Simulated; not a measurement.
# CdF2 (model cell, started as CdI2 type): from the cell to its phonons, part 3 of 3

Wanted: phonon frequencies of CdF2 (model cell, started as CdI2 type) and what follows from them.

DFT LDA, scalar-relativistic, plane waves, PAW.

So far. Step 4 (Relaxing to small forces for the phonons): The largest force component left is 0.040 meV/Å and the pressure is 0.002 GPa, within the tolerances set. The cell now holds 13.45 Å³/atom. Step 5 (Modes at Γ): Before it was imposed, the acoustic sum rule was missed by 4.1e-5 eV/Å² and the charge sum rule by 3.7e-5 e. Small misses are needed for a sound result but don't prove that mesh and cutoff are converged. The relaxed cell has a = 3.454, c = 3.904 Å (conventional setting).

The structure was built from a prototype and need not be the compound's stable phase.

### Step 6. The dispersion

Stability and thermal properties need the whole zone. Linear response on a 3×3×4 q mesh gives force constants as far as a supercell of that size would, and the tensors from the zone-centre run are typed in so that the long-range dipole term is interpolated apart.

Input file input.yaml:

```yaml
crystal:
  lattice:
    - [3.4541893859, 0.0, 0.0]
    - [-1.7270946929, 2.9914157577, 0.0]
    - [0.0, 0.0, 3.9035812096]
  atoms:
    - { symbol: Cd, position: [0.0, 0.0, 0.0] }
    - { symbol: F, position: [0.3333333333, 0.6666666667, 0.246741678] }
    - { symbol: F, position: [0.6666666667, 0.3333333333, 0.753258322] }
kpoints:
  mp_grid: { grid: [9, 9, 8] }
hamiltonian:
  xc: lda
scf:
  occupations: { method: fixed }
output:
  eigenvalues: true
phonons:
  method: dfpt
  qmesh: [3, 3, 4]
  temperatures: { t_max: 1000, t_step: 50 }
  qpath:
    path:
      - [[0.0, 0.0, 0.0], [0.5, 0.0, 0.0], [0.33333333, 0.33333333, 0.0], [0.0, 0.0, 0.0], [0.0, 0.0, 0.5], [0.5, 0.0, 0.5], [0.33333333, 0.33333333, 0.5], [0.0, 0.0, 0.5]]
      - [[0.5, 0.0, 0.5], [0.5, 0.0, 0.0]]
      - [[0.33333333, 0.33333333, 0.5], [0.33333333, 0.33333333, 0.0]]
    npoints: 10
  non_analytic_term:
    high_frequency_dielectric_tensor: [[2.9854, 0.0, 0.0], [0.0, 2.9854, 0.0], [0.0, 0.0, 2.5026]]
    born_effective_charges:
      - { species: Cd, tensor: [[2.5739, 0.0, 0.0], [0.0, 2.5739, 0.0], [0.0, 0.0, 1.7436]] }
      - { species: F, tensor: [[-1.287, 0.0, 0.0], [0.0, -1.287, 0.0], [0.0, 0.0, -0.8718]] }
      - { species: F, tensor: [[-1.287, 0.0, 0.0], [0.0, -1.287, 0.0], [0.0, 0.0, -0.8718]] }
    source: "zone-centre run at this cell"
```

Run with:

```console
$ dft run input.yaml --threads 4 --pin off --max-ram 7168MiB --backend cpu --events-out ev --progress --plain --runs-dir out
```

Numbers of over 12 decimals in the logs are rounded to 6 here.

What it wrote:

```text
Warning: phonons: the dynamical matrix that this run interpolates holds no multipole term above the dipole-dipole one, and a site of this crystal is no centre of inversion, so its interpolated transverse optical and acoustic branches and sound speeds can stay off near Gamma, and the density of states and the thermodynamics with them. What a run solves at a wave vector of phonons.qpoints, Gamma apart, where the deck admits one, is free of this, and under fd what a larger phonons.supercell samples
[...]
Crystal: 3 atoms, lattice volume = 40.335 Å³
Basis set: ecut = 420 eV, 781 PW (Γ), exchange–correlation on 48×48×54 points (8 copies of the dense FFT grid, shifted against one another)
Bands: 21, of which v1, the nominal top of the filled ones, is band 17 counted from 1 (16 counted from 0)
Symmetry: 12 space group operations
k-points: 81 of 648
[...]
SCF iter   1: F=—  HF=-9706.000015 eV  |F-HF|=—  |Δ(HF+E_count)|=         —  Δρ=2.26e-2  dr2=1.50e-1  ethr=1.77e-3  ⟨swp⟩=4.6  Hψ=6116  notcnv=0  defer=160
[...]
SCF iter   9: F=-9705.955557 eV  HF=-9705.955557 eV  |F-HF|=1.82e-12  |Δ(HF+E_count)|=  9.09e-12  Δρ=1.16e-7  dr2=4.87e-12  ethr=1.00e-12  ⟨swp⟩=4.0  Hψ=8436  notcnv=0
SCF 1 converged in 9 iterations: F = -9705.955557 eV  dr2 = 4.87e-12
[...]
DFPT response loops at q = (0, 0, 0) (fractional): preconditioner auto → none (the input reference at scf.mixing.eps_inf says where Resta's filter doesn't serve); β = 0.50; Broyden in place of MSR1
[...]
SCF converged after 9 iterations
Free energy (F): -9705.955557 eV
[...]
Internal energy: -9705.955557 eV  (E = F + TS)
E sigma→0 (E₀):  -9705.955557 eV
Fermi energy:    5.688787 eV
[...]
--- Band table (eV; the first three rows and the last of 81) ---
  k-point 0: bands = [... 13 lower, 4.0821, 4.9820, 5.4405, 5.4405, 8.4840, 15.3605, 20.4008, 20.4008]
  k-point 1: bands = [... 13 lower, 4.0442, 4.7692, 5.4809, 5.4809, 8.7903, 15.0398, 20.4589, 20.4589]
  k-point 2: bands = [... 13 lower, 3.9595, 4.3206, 5.5725, 5.5725, 9.5335, 14.2067, 20.6164, 20.6164]
  k-point 80: bands = [... 13 lower, 3.1911, 3.1911, 5.4945, 5.4945, 14.0972, 14.9480, 17.6324, 17.6324]
--- Phonons (Γ-DFPT): 4 representative perturbations + reference (Σ response iterations 16) ---
  ASR residual: 4.298e-5 → 0.000e0 eV/Å²; symmetrization residual: 2.518e-6 eV/Å²
  ASR residual per site (eV/Å²): 3.23e-5 4.30e-5 4.30e-5
  Γ frequencies (cm⁻¹): 0.00 0.00 0.00 220.90 275.67 275.67 291.05 291.05 321.68
--- Phonons (arbitrary-q DFPT): 10 irreducible q on the 3×3×4 mesh ---
  q = [0.0000, 0.0000, 0.0000] (star 1, of the zone-centre solve; hermiticity 5.69e-7, symmetrization 2.73e-10): -0.00 0.00 0.00 220.90 275.67 275.67 291.05 291.05 321.68
  q = [0.0000, 0.0000, 0.2500] (star 2, 4 solved perturbations in 1024 linear systems a pass and spin channel, the states on 360 of 648 k-point pairs; hermiticity 7.75e-7, symmetrization 2.88e-9): 24.49 24.49 40.15 264.20 264.20 299.71 299.71 310.96 327.60
[...]
q = [0.0000, 0.3333, 0.0000] (star 6, 6 solved perturbations on 360 of 648 k-point pairs; hermiticity 5.47e-7, symmetrization 4.94e-9): 15.95 84.22 146.10 223.13 227.26 301.29 322.02 342.62 405.37
[...]
sum rule: each row above includes the acoustic sum rule's correction from the zone centre's row sums; it moved no ω² by more than (0.78 cm⁻¹)²
  mesh force constants: q→R imaginary residual 0.00e0; ASR residual 4.298e-5 → 0.000e0 eV/Å²; symmetrization residual 3.553e-15 eV/Å²
  interpolated dispersion: 94 rows × 9 modes
  density of states and harmonic sums: on the 21×21×16 q-mesh, interpolated from the force constants of a 3×3×4 supercell (with the dipole–dipole term of supplied tensors)
  largest difference from the sums on the solved wave vectors: F 1.16e-2 eV, S 1.28e-5 and C_V 2.28e-6 eV/K
  zero-point energy: 0.128155 eV/cell   skipped modes (ω ≤ 0): 99, of them read as no rigid motion or as one in doubt: 96 (1.528e-1 modes/cell left out, lowest -40.85 cm⁻¹)   left out of the sums: 1.70e-2 of the cell's modes: C_V's classical limit lies that fraction below 3 k_B per atom; for a crystal, a wire or a layer, F and S can be off by more, and a phonons.interpolated_qmesh denser along its periods is the remedy for the sampling
```

Run time: 3.8 min. Hardware: 4 threads of Arm Neoverse V2, shared host; peak memory 1.4 GiB; 15 min of CPU time.

This step gave:

| Item | Value |
| --- | --- |
| sum-rule residual before enforcement | 4.30e-5 eV/Å² |
| lowest frequency on the path | -40.85 cm⁻¹ |
| highest frequency on the path or at a solved wavevector | 424.3 cm⁻¹ |
| lowest mode on the q mesh (acoustic modes at Γ apart) | -40.85 cm⁻¹ |

Frequencies (cm⁻¹) solved at each irreducible wavevector; negative means imaginary. Frequencies by wavevector, by row:

```
q in reciprocal lattice units  star  mode 1  mode 2  mode 3  mode 4  mode 5  mode 6  mode 7  mode 8  mode 9
                        0 0 0     1       0       0       0   220.9   275.7   275.7   291.1   291.1   321.7
                     0 0 0.25     2    24.5    24.5    40.1   264.2   264.2   299.7   299.7     311   327.6
                     0 0 -0.5     1    35.2    35.2    56.9   256.3   256.3   304.7   304.7   307.2   330.4
                   0 0.3333 0     6    15.9    84.2   146.1   223.1   227.3   301.3     322   342.6   405.4
                0 0.3333 0.25     6    20.5    72.8   138.6   237.3   242.6   304.1   319.8   333.4   389.6
                0 0.3333 -0.5     6      49    76.3   134.8   245.6   249.7   261.9   330.7   340.6   383.4
               0 0.3333 -0.25     6    48.5    87.7   143.2   220.9   225.4   282.6   334.8   340.6   398.5
              0.3333 0.3333 0     2   -40.9   143.5   143.5   262.8   262.8   273.7   330.5   330.5   398.8
           0.3333 0.3333 0.25     4    39.9     145     145   230.7   230.7   284.4   346.1   346.1   389.4
           0.3333 0.3333 -0.5     2    68.9   149.8   149.8   200.2   200.2   297.8   355.9   355.9   377.7
```

Interpolated from a 3×3×4 q mesh, with the LO-TO term (at Γ the limit along the path; where Γ stands inside the path, tables give the limit on arrival). Phonon branches along the path, in cm⁻¹:

```
    point  branch 1  branch 2  branch 3  branch 4  branch 5  branch 6  branch 7  branch 8  branch 9
        Γ         0         0         0       221       276       276       291       322       424
  halfway        17        66       122       222       234       294       320       332       413
        M         9       102       163       213       235       306       330       352       395
  halfway       -31       118       158       239       243       294       327       344       398
        K       -41       144       144       263       263       274       330       330       399
  halfway       -18        84       131       220       257       276       319       339       410
        Γ         0         0         0       221       276       276       291       322       424
  halfway        24        24        40       264       264       300       300       311       328
        A        35        35        57       256       256       305       305       307       330
  halfway        45        63       112       248       250       278       324       329       372
        L        58        90       160       238       244       252       337       354       389
  halfway        62       115       156       218       220       282       348       353       384
        H        69       150       150       200       200       298       356       356       378
  halfway        41        83       119       229       263       278       311       351       373
        A        35        35        57       256       256       305       305       307       330
jump to L        58        90       160       238       244       252       337       354       389
  halfway        38        96       161       228       228       288       340       345       394
        M         9       102       163       213       235       306       330       352       395
jump to H        69       150       150       200       200       298       356       356       378
  halfway        40       145       145       231       231       284       346       346       389
        K       -41       144       144       263       263       274       330       330       399
```

The phonon branches as a text plot (rows in cm⁻¹):

```
    415 |*****         ******
    395 |     *********                 ***           ****** ****
    376 |                            ***   *******          *
    356 |     ****                  *   ************  ** *****
    337 |   ** ***********     ***** ******    ** **********  ***
    318 |******   ** ************  ***           *   *
    298 |** *******        *********        ****  ****   ****
    279 |***       ************     **     *    **     **    ****
    260 | **       ********    ************      ******         *
    240 |   * *****   *              *****      * **  **  **  **
    221 |*********     ******             **   ***     ***** *
    201 |                                   ****            *
    182 |
    163 |     *****                     *****         ******
    143 |    *     *****               *     ****           *****
    124 |   *     *     *             *    **  * *
    105 |     ****    ** *           *    *     * *     ****
     85 |  * *          * *         *  ***       * *  **
     66 |   *            *       *** ** ********  *** *     *
     46 | **              *    **  *****        ****** **    **
     27 |**                *  *****                      **
      8 |********          ****                            *
    -12 |        *      ***                                    *
    -31 |         ******                                        *
         Γ      M   K       Γ     A      L   H      A|L   M|H   K
```

The phonon density of states has structure finer than the step of the table below, so its rows give means over 20 cm⁻¹, whole bins alone (the curve runs from -42.5 to 422 cm⁻¹). Peaks (cm⁻¹: height): 42.5: 0.0290, 152.5: 0.0397, 222.5: 0.0538, 277.5: 0.0508, 322.5: 0.0469, 347.5: 0.0635, 397.5: 0.0389.

Tetrahedra on a 21×21×16 mesh, mean over bins of 5 cm-1. Interpolated from a 3×3×4 q mesh. The phonon density of states by wavenumber; means over each step:

```
wavenumber (cm⁻¹)  phonon density of states (1/cm⁻¹/cell)
              -20                                 0.00405
                0                                 0.00510
               20                                  0.0122
               40                                  0.0241
               60                                  0.0182
               80                                  0.0137
              100                                  0.0195
              120                                  0.0155
              140                                  0.0179
              160                                  0.0183
              180                                       0
              200                                 0.00287
              220                                  0.0350
              240                                  0.0368
              260                                  0.0286
              280                                  0.0342
              300                                  0.0182
              320                                  0.0351
              340                                  0.0462
              360                                  0.0177
              380                                  0.0186
              400                                  0.0244
```

The partial phonon density of states has structure finer than the step of the table below, so its rows give means over 20 cm⁻¹, whole bins alone (the curve runs from -50.5 to 446 cm⁻¹). Peaks (cm⁻¹: height): Cd -19.2: 0.005, 43.3: 0.0229, 99.5: 0.0171, 152.7: 0.0234, 346.5: 0.00612; F 152.7: 0.00944, 221.4: 0.0421, 277.7: 0.0366, 346.5: 0.0483, 393.4: 0.0335.

Phonopy on the run's constants, 19x19x15 mesh, Gaussian sigma 3.5 cm-1. Interpolated from a 3×3×4 q mesh. Table of partial phonon density of states by wavenumber; means over each step; values in 1/cm⁻¹/cell:

```
wavenumber (cm⁻¹)       Cd        F
              -40  0.00141   1.4e-4
              -20  0.00428   5.0e-4
                0  0.00323   5.5e-4
               20   0.0106  0.00209
               40   0.0197  0.00419
               60   0.0153  0.00305
               80   0.0111  0.00261
              100   0.0160  0.00340
              120   0.0123  0.00327
              140   0.0130  0.00501
              160   0.0129  0.00533
              180   4.5e-5   1.9e-5
              200   3.1e-4  0.00303
              220  0.00305   0.0317
              240  0.00314   0.0333
              260  0.00302   0.0259
              280  0.00388   0.0296
              300  0.00260   0.0164
              320  0.00382   0.0311
              340  0.00530   0.0404
              360  0.00204   0.0163
              380   9.4e-4   0.0175
              400  0.00158   0.0226
              420   5.0e-4  0.00212
```

Symmetry leaves 10 wavevectors to solve. The lowest mode among them, the acoustic zeros apart, lies at q = (0.333, 0.333, 0) and is imaginary, 40.9i cm⁻¹, so the energy falls along it.

### Step 7. Isotope substitution

An isotope changes the mass and not the force constants, so no new electronic calculation is needed; the shifts show which modes move this element.

The same force constants with the mass of Cd changed from 112.414 to 115.905 u (phonopy, no LO-TO term). Both lists are sorted by frequency; levels can cross, so a row need not hold one and the same mode. Modes under 3 cm⁻¹ are left out. Isotope shifts, by row:

```
         q  rank  natural mass (cm⁻¹)  changed mass (cm⁻¹)
     0 0 0     4                220.9                220.1
     0 0 0     5                275.7                275.7
     0 0 0     6                275.7                275.7
     0 0 0     7                291.1                289.9
     0 0 0     8                291.1                289.9
     0 0 0     9                321.7                321.7
  0 0 0.25     1                24.49                24.21
  0 0 0.25     2                24.49                24.21
  0 0 0.25     3                40.15                39.68
  0 0 0.25     4                264.2                264.1
  0 0 0.25     5                264.2                264.1
  0 0 0.25     6                299.7                298.7
  0 0 0.25     7                299.7                298.7
  0 0 0.25     8                  311                310.7
  0 0 0.25     9                327.6                326.8
  0 0 -0.5     1                35.23                34.81
  0 0 -0.5     2                35.23                34.81
  0 0 -0.5     3                56.88                 56.2
  0 0 -0.5     4                256.3                256.3
  0 0 -0.5     5                256.3                256.3
  0 0 -0.5     6                304.7                303.7
  0 0 -0.5     7                304.7                303.7
  0 0 -0.5     8                307.2                307.2
  0 0 -0.5     9                330.4                329.4
0 0.3333 0     1                15.95                15.74
0 0.3333 0     2                84.22                83.17
0 0.3333 0     3                146.1                144.4
0 0.3333 0     4                223.1                  223
0 0.3333 0     5                227.3                227.1
0 0.3333 0     6                301.3                300.9
0 0.3333 0     7                  322                321.5
0 0.3333 0     8                342.6                341.9
0 0.3333 0     9                405.4                404.7
```

A mode of this element alone would shift by -1.52 %. The highest zone-centre frequency without the field goes from 321.7 to 321.7 cm⁻¹ (+0.0 %). The product of the frequency ratios over all optical modes at Γ is 0.989; the product rule, (m/m′)^(3k/2) (M′/M)^(3/2) with k = 1 such atoms and M the mass of the cell, gives 0.989.

### Step 8. Results

* space group after relaxation (within 0.01 Å): P-3m1
* volume per atom: 13.4 Å³
* gap on the k-mesh: 2.80 eV
* highest optical mode at the zone centre (no LO-TO term): 322 cm⁻¹
* top of the zone-centre spectrum with the field: 424 cm⁻¹
* lowest optical zone-centre mode: 221 cm⁻¹
* mean high-frequency dielectric constant: 2.82
* mean static dielectric constant: 5.96
* largest Born charge (third of the trace): 2.30 e
* lowest mode on the q mesh (acoustic modes at Γ apart): -40.9 cm⁻¹
* highest frequency on the path or at a solved wavevector: 424 cm⁻¹
* imaginary modes on the 3×3×4 q mesh: yes

**Reading.** Modes are clearly imaginary (beyond 10i cm⁻¹) at 1 of the 10 irreducible wavevectors, most at q = (0.333, 0.333, 0) (40.9i cm⁻¹), so this structure is not a minimum of the energy. Without the field, the optical modes at Γ span 221 to 322 cm⁻¹. The highest mode in this list at Γ, 321.7 cm⁻¹, is mostly motion of F (100 % of the kinetic energy). With the macroscopic field of the longitudinal modes the top of the zone-centre spectrum lies at 424 cm⁻¹, against 322 cm⁻¹ without it. Lattice motion raises the mean dielectric constant from 2.824 to 5.956. The strongest infrared line is at 291 cm⁻¹. Averaged over orientations, the strongest Raman line at 532 nm and 300 K is at 322 cm⁻¹. The program warns that the interpolation holds no quadrupole term, so branches close to Γ can be off in this crystal. The starting cell was built on a prototype and not taken from a measurement, so the phase need not exist. These are harmonic frequencies at zero temperature: anharmonic shifts, linewidths and thermal expansion are left out.

[Logs are printed without paths, hosts, clocks, repeated set-up lines and the standing remarks that a program may print on its own settings, such as how far it seeks lower states.]

[Hosts, paths, dates, database ids (printed as entryN), source tags and the programs' standing remarks are cut or masked in the printed files.]
